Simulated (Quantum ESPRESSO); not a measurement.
# BaLiF3 (Pm-3m): zone-centre phonons, part 3 of 4

Aim: the zone-centre modes of BaLiF3 (Pm-3m).

Quantum ESPRESSO 7.5; DFT LDA, scalar-relativistic, plane waves, PseudoDojo norm-conserving pseudopotentials.

So far, pressure (GPa): step 2 (a probe with smearing) -5.75; step 4 (self-consistent run for the response) -0.0110.

## (8) Ground state, volume × 0.94

Bonds stiffen under compression, so frequencies follow the volume; the atoms are not relaxed anew.

scf.in

```
&control
   calculation = 'scf'
   prefix = 'x'
   outdir = './tmp'
   pseudo_dir = './pseudo'
   tprnfor = .true.
   tstress = .true.
/
&system
   ibrav = 1
   celldm(1) = 7.20551694
   nat = 5
   ntyp = 3
   ecutwfc = 92.0
   occupations = 'fixed'
   nbnd = 19
/
&electrons
   conv_thr = 1.0d-12
   mixing_beta = 0.7
   electron_maxstep = 100
/
ATOMIC_SPECIES
 Ba    137.3270  Ba.upf
 Li      6.9400  Li.upf
 F      18.9984  F.upf
ATOMIC_POSITIONS crystal
 Ba     0.000000000   0.000000000   0.000000000
 Li     0.500000000   0.500000000   0.500000000
 F      0.000000000   0.500000000   0.500000000
 F      0.500000000   0.500000000   0.000000000
 F      0.500000000   0.000000000   0.500000000
K_POINTS automatic
 8 8 8 0 0 0
```

Launch:

```console
OMP_NUM_THREADS=1 mpirun -n 4 pw.x -nk 4 -in scf.in > scf.out
```

What it wrote:

```text
[banners, grids, parts of the stress and lines that vanish by symmetry left out]
[banner, memory and clock lines left out]
Program PWSCF v.7.5

[...]
kinetic-energy cutoff     =      92.0000  Ry
     charge density cutoff     =     368.0000  Ry
     scf convergence threshold =      1.0E-12
[...]
Exchange-correlation= SLA  PW   NOGX NOGC
                           (   1   4   0   0   0   0   0)
[...]
48 Sym. Ops., with inversion, found
[...]
number of k points=    35
[...]
End of self-consistent calculation
[...]
highest occupied, lowest unoccupied level (ev):     6.2105   12.9242
!    total energy              =    -218.83719415 Ry
[...]
convergence has been achieved in  11 iterations
[...]
atom    1 type  1   force =     0.00000000    0.00000000    0.00000000
     atom    2 type  2   force =     0.00000000    0.00000000    0.00000000
     atom    3 type  3   force =     0.00000000    0.00000000    0.00000000
     atom    4 type  3   force =     0.00000000    0.00000000    0.00000000
     atom    5 type  3   force =     0.00000000    0.00000000    0.00000000
     Total force =     0.000000     Total SCF correction =     0.000000
[...]
total   stress  (Ry/bohr**3)                   (kbar)     P=       66.46
[...]
XML data file, charge density, pseudopotentials, collected wavefunctions
```

It took 23 s on 4 MPI ranks of Intel Xeon Platinum 8488C (Sapphire Rapids), shared host.

Numbers from this step:

```
volume per atom   : 11.09 Å³
pressure          : 6.646 GPa
gap on the k-mesh : 6.714 eV
```

## (9) Linear response at Γ, volume × 0.94

It starts from a fresh copy of the ground state of step 8.

ph.in

```
phonons
&inputph
   prefix = 'x'
   outdir = './tmp'
   fildyn = 's.dyn'
   tr2_ph = 1.0d-18
   epsil = .true.
/
0.000000000000 0.000000000000 0.000000000000
```

Launch:

```console
OMP_NUM_THREADS=1 mpirun -n 4 ph.x -nk 4 -in ph.in > ph.out
```

What it wrote:

```text
[banners, grids, parts of the stress and lines that vanish by symmetry left out]
[banner, memory and clock lines left out]
Program PHONON v.7.5

     ./tmp/x.save/

     IMPORTANT: XC functional enforced from input :
     Exchange-correlation= PW
                           (   1   4   0   0   0   0   0)
     Any further DFT definition will be discarded
     Please, verify this is what you really want

     G-vector sticks info

     Reading collected, re-writing distributed wavefunctions in ./tmp/

     Number and degeneracy of irreps per q-point
       N         xq(1)         xq(2)         xq(3)   N irreps
       1   0.000000000   0.000000000   0.000000000       5
        3   3   3   3   3

     Calculation of q =    0.0000000   0.0000000   0.0000000

     phonons

     bravais-lattice index     =            1
     lattice parameter (alat)  =       7.2055  a.u.
     unit-cell volume          =     374.1067 (a.u.)^3
     number of atoms/cell      =            5
     number of atomic types    =            3
     kinetic-energy cut-off    =      92.0000  Ry
     charge density cut-off    =     368.0000  Ry
     convergence threshold     =      1.0E-18
     beta                      =       0.7000
     number of iterations used =            4
     Exchange-correlation= PW
                           (   1   4   0   0   0   0   0)

     celldm(1)=    7.20552  celldm(2)=    0.00000  celldm(3)=    0.00000
     celldm(4)=    0.00000  celldm(5)=    0.00000  celldm(6)=    0.00000

     crystal axes: (cart. coord. in units of alat)
               a(1) = (  1.0000  0.0000  0.0000 )
               a(2) = (  0.0000  1.0000  0.0000 )
               a(3) = (  0.0000  0.0000  1.0000 )

     reciprocal axes: (cart. coord. in units 2 pi/alat)
               b(1) = (  1.0000  0.0000  0.0000 )
               b(2) = (  0.0000  1.0000  0.0000 )
               b(3) = (  0.0000  0.0000  1.0000 )

     Atoms inside the unit cell:

     Cartesian axes

     site n.  atom      mass           positions (alat units)
        1  Ba    137.3270   tau(    1) = (    0.00000    0.00000    0.00000  )
        2  Li      6.9400   tau(    2) = (    0.50000    0.50000    0.50000  )
        3  F      18.9984   tau(    3) = (    0.00000    0.50000    0.50000  )
        4  F      18.9984   tau(    4) = (    0.50000    0.50000    0.00000  )
        5  F      18.9984   tau(    5) = (    0.50000    0.00000    0.50000  )

     Computing dynamical matrix for
                    q = (   0.0000000   0.0000000   0.0000000 )

     49 Sym.Ops. (with q -> -q+G )

     G cutoff =  483.9699  (  44395 G-vectors)     FFT grid: ( 45, 45, 45)
     number of k points=    35
                       cart. coord. in units 2pi/alat
        k(    1) = (   0.0000000   0.0000000   0.0000000), wk =   0.0039062
        k(    2) = (   0.0000000   0.0000000   0.1250000), wk =   0.0234375
        k(    3) = (   0.0000000   0.0000000   0.2500000), wk =   0.0234375
        [... further k-points left out ...]

     PseudoPot. # 1 for Ba read from file:
     ./pseudo/Ba.upf
     Pseudo is Norm-conserving + core correction, Zval = 10.0

     PseudoPot. # 2 for Li read from file:
     ./pseudo/Li.upf
     Pseudo is Norm-conserving, Zval =  3.0

     PseudoPot. # 3 for F  read from file:
     ./pseudo/F.upf
     Pseudo is Norm-conserving + core correction, Zval =  7.0

     Mode symmetry, O_h (m-3m)  point group:

     Electric field:
     Dielectric constant
     Born effective charges as d Force / d E

     Atomic displacements:
     There are    5 irreducible representations

     Representation     1      3 modes -  To be done

     Representation     2      3 modes -  To be done

     Representation     3      3 modes -  To be done

     Representation     4      3 modes -  To be done

     Representation     5      3 modes -  To be done

     Alpha used in Ewald sum =   2.8000

     Electric Fields Calculation

      iter #   1   av.it.:   6.6
      thresh= 1.000E-02 alpha_mix =  0.700 |ddv_scf|^2 =  4.356E-08

      [... iterations left out ...]
      iter #   8   av.it.:  12.8
      thresh= 2.092E-10 alpha_mix =  0.700 |ddv_scf|^2 =  1.964E-19

     End of electric fields calculation

          Dielectric constant in cartesian axis

          (       2.781525641       0.000000000       0.000000000 )
          (       0.000000000       2.781525641       0.000000000 )
          (       0.000000000       0.000000000       2.781525641 )

          Effective charges (d Force / dE) in cartesian axis without acoustic sum rule applied (asr)

           atom    1  Ba    Mean Z*:        2.82238
      Ex  (        2.82238        0.00000        0.00000 )
      Ey  (        0.00000        2.82238        0.00000 )
      Ez  (        0.00000        0.00000        2.82238 )
           atom    2  Li    Mean Z*:        1.04604
      Ex  (        1.04604        0.00000        0.00000 )
      Ey  (        0.00000        1.04604        0.00000 )
      Ez  (        0.00000        0.00000        1.04604 )
           atom    3  F     Mean Z*:       -1.28959
      Ex  (       -1.01258        0.00000        0.00000 )
      Ey  (        0.00000       -1.42810        0.00000 )
      Ez  (        0.00000        0.00000       -1.42810 )
           atom    4  F     Mean Z*:       -1.28959
      Ex  (       -1.42810        0.00000        0.00000 )
      Ey  (        0.00000       -1.42810        0.00000 )
      Ez  (        0.00000        0.00000       -1.01258 )
           atom    5  F     Mean Z*:       -1.28959
      Ex  (       -1.42810        0.00000        0.00000 )
      Ey  (        0.00000       -1.01258        0.00000 )
      Ez  (        0.00000        0.00000       -1.42810 )

          Effective charges Sum: Mean:       -0.00035
             -0.00035        0.00000        0.00000
              0.00000       -0.00035        0.00000
              0.00000        0.00000       -0.00035

          Effective charges (d Force / dE) in cartesian axis with asr applied:
           atom    1  Ba    Mean Z*:        2.82245
      E*x (        2.82245        0.00000        0.00000 )
      E*y (        0.00000        2.82245        0.00000 )
      E*z (        0.00000        0.00000        2.82245 )
           atom    2  Li    Mean Z*:        1.04611
      E*x (        1.04611        0.00000        0.00000 )
      E*y (        0.00000        1.04611        0.00000 )
      E*z (        0.00000        0.00000        1.04611 )
           atom    3  F     Mean Z*:       -1.28952
      E*x (       -1.01251        0.00000        0.00000 )
      E*y (        0.00000       -1.42802        0.00000 )
      E*z (        0.00000        0.00000       -1.42802 )
           atom    4  F     Mean Z*:       -1.28952
      E*x (       -1.42802        0.00000        0.00000 )
      E*y (        0.00000       -1.42802        0.00000 )
      E*z (        0.00000        0.00000       -1.01251 )
           atom    5  F     Mean Z*:       -1.28952
      E*x (       -1.42802        0.00000        0.00000 )
      E*y (        0.00000       -1.01251        0.00000 )
      E*z (        0.00000        0.00000       -1.42802 )

     Representation #   1 modes #   1   2   3

     Self-consistent Calculation

      iter #   1   av.it.:   7.5
      thresh= 1.000E-02 alpha_mix =  0.700 |ddv_scf|^2 =  8.159E-07

      [... iterations left out ...]
      iter #   8   av.it.:  13.2
      thresh= 2.956E-10 alpha_mix =  0.700 |ddv_scf|^2 =  3.534E-19

     End of self-consistent calculation

     Convergence has been achieved

     Representation #   2 modes #   4   5   6

     Self-consistent Calculation

      iter #   1   av.it.:   4.8
      thresh= 1.000E-02 alpha_mix =  0.700 |ddv_scf|^2 =  7.151E-08

      [... iterations left out ...]
      iter #   8   av.it.:  12.8
      thresh= 3.926E-10 alpha_mix =  0.700 |ddv_scf|^2 =  1.237E-19

     End of self-consistent calculation

     Convergence has been achieved

     Representation #   3 modes #   7   8   9

     Self-consistent Calculation

      iter #   1   av.it.:   6.4
      thresh= 1.000E-02 alpha_mix =  0.700 |ddv_scf|^2 =  2.535E-07

      [... iterations left out ...]
      iter #   8   av.it.:  12.8
      thresh= 1.219E-10 alpha_mix =  0.700 |ddv_scf|^2 =  3.730E-20

     End of self-consistent calculation

     Convergence has been achieved

     Representation #   4 modes #  10  11  12

     Self-consistent Calculation

      iter #   1   av.it.:   7.2
      thresh= 1.000E-02 alpha_mix =  0.700 |ddv_scf|^2 =  8.143E-07

      [... iterations left out ...]
      iter #   8   av.it.:  13.2
      thresh= 1.877E-10 alpha_mix =  0.700 |ddv_scf|^2 =  1.481E-19

     End of self-consistent calculation

     Convergence has been achieved

     Representation #   5 modes #  13  14  15

     Self-consistent Calculation

      iter #   1   av.it.:   7.3
      thresh= 1.000E-02 alpha_mix =  0.700 |ddv_scf|^2 =  3.944E-07

      [... iterations left out ...]
      iter #   7   av.it.:  13.0
      thresh= 1.328E-10 alpha_mix =  0.700 |ddv_scf|^2 =  7.958E-20

     End of self-consistent calculation

     Convergence has been achieved

     Number of q in the star =    1
     List of q in the star:
          1   0.000000000   0.000000000   0.000000000

          Dielectric constant in cartesian axis

          (       2.781525641       0.000000000       0.000000000 )
          (       0.000000000       2.781525641       0.000000000 )
          (       0.000000000       0.000000000       2.781525641 )

          Effective charges (d Force / dE) in cartesian axis without acoustic sum rule applied (asr)

           atom    1  Ba    Mean Z*:        2.82238
      Ex  (        2.82238        0.00000        0.00000 )
      Ey  (        0.00000        2.82238        0.00000 )
      Ez  (        0.00000        0.00000        2.82238 )
           atom    2  Li    Mean Z*:        1.04604
      Ex  (        1.04604        0.00000        0.00000 )
      Ey  (        0.00000        1.04604        0.00000 )
      Ez  (        0.00000        0.00000        1.04604 )
           atom    3  F     Mean Z*:       -1.28959
      Ex  (       -1.01258        0.00000        0.00000 )
      Ey  (        0.00000       -1.42810        0.00000 )
      Ez  (        0.00000        0.00000       -1.42810 )
           atom    4  F     Mean Z*:       -1.28959
      Ex  (       -1.42810        0.00000        0.00000 )
      Ey  (        0.00000       -1.42810        0.00000 )
      Ez  (        0.00000        0.00000       -1.01258 )
           atom    5  F     Mean Z*:       -1.28959
      Ex  (       -1.42810        0.00000        0.00000 )
      Ey  (        0.00000       -1.01258        0.00000 )
      Ez  (        0.00000        0.00000       -1.42810 )

          Effective charges Sum: Mean:       -0.00035
             -0.00035        0.00000        0.00000
              0.00000       -0.00035        0.00000
              0.00000        0.00000       -0.00035

          Effective charges (d Force / dE) in cartesian axis with asr applied:
           atom    1  Ba    Mean Z*:        2.82245
      E*x (        2.82245        0.00000        0.00000 )
      E*y (        0.00000        2.82245        0.00000 )
      E*z (        0.00000        0.00000        2.82245 )
           atom    2  Li    Mean Z*:        1.04611
      E*x (        1.04611        0.00000        0.00000 )
      E*y (        0.00000        1.04611        0.00000 )
      E*z (        0.00000        0.00000        1.04611 )
           atom    3  F     Mean Z*:       -1.28952
      E*x (       -1.01251        0.00000        0.00000 )
      E*y (        0.00000       -1.42802        0.00000 )
      E*z (        0.00000        0.00000       -1.42802 )
           atom    4  F     Mean Z*:       -1.28952
      E*x (       -1.42802        0.00000        0.00000 )
      E*y (        0.00000       -1.42802        0.00000 )
      E*z (        0.00000        0.00000       -1.01251 )
           atom    5  F     Mean Z*:       -1.28952
      E*x (       -1.42802        0.00000        0.00000 )
      E*y (        0.00000       -1.01251        0.00000 )
      E*z (        0.00000        0.00000       -1.42802 )

     Diagonalizing the dynamical matrix

     q = (    0.000000000   0.000000000   0.000000000 )

 **************************************************************************
     freq (    1) =       0.028329 [THz] =       0.944948 [cm-1]
     freq (    2) =       0.028329 [THz] =       0.944948 [cm-1]
     freq (    3) =       0.028329 [THz] =       0.944948 [cm-1]
     freq (    4) =       5.512996 [THz] =     183.893759 [cm-1]
     freq (    5) =       5.512996 [THz] =     183.893759 [cm-1]
     freq (    6) =       5.512996 [THz] =     183.893759 [cm-1]
     freq (    7) =       7.059074 [THz] =     235.465354 [cm-1]
     freq (    8) =       7.059074 [THz] =     235.465354 [cm-1]
     freq (    9) =       7.059074 [THz] =     235.465354 [cm-1]
     freq (   10) =      10.416660 [THz] =     347.462380 [cm-1]
     freq (   11) =      10.416660 [THz] =     347.462380 [cm-1]
     freq (   12) =      10.416660 [THz] =     347.462380 [cm-1]
     freq (   13) =      13.819299 [THz] =     460.962190 [cm-1]
     freq (   14) =      13.819299 [THz] =     460.962190 [cm-1]
     freq (   15) =      13.819299 [THz] =     460.962190 [cm-1]
 **************************************************************************

     Mode symmetry, O_h (m-3m)  point group:

     freq (   1-   3) =          0.9  [cm-1]   --> T_1u G_15  G_4- I
     freq (   4-   6) =        183.9  [cm-1]   --> T_1u G_15  G_4- I
     freq (   7-   9) =        235.5  [cm-1]   --> T_2u G_25  G_5-
     freq (  10-  12) =        347.5  [cm-1]   --> T_1u G_15  G_4- I
     freq (  13-  15) =        461.0  [cm-1]   --> T_1u G_15  G_4- I
```

The job ended after 9 min (4 MPI ranks; 36 min of CPU time).

This step gave:

- miss of the charge sum rule: 3.60e-4 e
- largest acoustic frequency at the zone centre before the sum rule: 0.94 cm⁻¹
- highest optical zone-centre mode (no LO-TO term): 461.0 cm⁻¹
- lowest optical zone-centre mode: 183.9 cm⁻¹
- mean high-frequency dielectric constant: 2.781
- largest Born charge in size (third of the trace): 2.822 e

Born charge (rows field, columns displacement), before the sum rule (e), principal values of the symmetric part by kind of site:

```
atom  atoms with these values    low  middle   high   mean
 Ba1                        1   2.82    2.82   2.82   2.82
 Li2                        1   1.05    1.05   1.05   1.05
  F3                        3  -1.43   -1.43  -1.01  -1.29
```

In full for Li2:

```
1.05 0.00 0.00
0.00 1.05 0.00
0.00 0.00 1.05
```

High-frequency dielectric tensor:

```
2.78 0.00 0.00
0.00 2.78 0.00
0.00 0.00 2.78
```

The highest optical mode without the LO-TO term lies at 461.0 cm⁻¹, and the lowest at 183.9 cm⁻¹.

## (10) Self-consistent run for the response, volume × 0.97

scf.in: that of step 8 with these lines changed.

```diff
@@ -10,3 +10,3 @@
    ibrav = 1
-   celldm(1) = 7.20551694
+   celldm(1) = 7.28137006
    nat = 5
```

Launch:

```console
OMP_NUM_THREADS=1 mpirun -n 4 pw.x -nk 4 -in scf.in > scf.out
```

What it wrote:

```text
[banners, grids, parts of the stress and lines that vanish by symmetry left out]
[banner, memory and clock lines left out]
Program PWSCF v.7.5

[...]
kinetic-energy cutoff     =      92.0000  Ry
     charge density cutoff     =     368.0000  Ry
     scf convergence threshold =      1.0E-12
[...]
Exchange-correlation= SLA  PW   NOGX NOGC
                           (   1   4   0   0   0   0   0)
[...]
48 Sym. Ops., with inversion, found
[...]
number of k points=    35
[...]
End of self-consistent calculation
[...]
highest occupied, lowest unoccupied level (ev):     5.7955   12.4796
!    total energy              =    -218.84108759 Ry
[...]
convergence has been achieved in  12 iterations
[...]
atom    1 type  1   force =     0.00000000    0.00000000    0.00000000
     atom    2 type  2   force =     0.00000000    0.00000000    0.00000000
     atom    3 type  3   force =     0.00000000    0.00000000    0.00000000
     atom    4 type  3   force =     0.00000000    0.00000000    0.00000000
     atom    5 type  3   force =     0.00000000    0.00000000    0.00000000
     Total force =     0.000000     Total SCF correction =     0.000000
[...]
total   stress  (Ry/bohr**3)                   (kbar)     P=       30.31
[...]
XML data file, charge density, pseudopotentials, collected wavefunctions
```

Run time: 15 s. Hardware: 4 MPI ranks.

Numbers from this step:

- volume per atom: 11.44 Å³
- pressure: 3.031 GPa
- gap on the k-mesh: 6.684 eV

[end of part 3 of 4]

[Host names and launcher messages were left out of these logs when they were recorded.]

[Logs are printed without paths, hosts, clocks, repeated set-up lines and the standing remarks that a program may print on its own settings, such as how far it seeks lower states.]

[Hosts, paths, dates, database ids (printed as entryN), source tags and the programs' standing remarks are cut or masked in the printed files.]
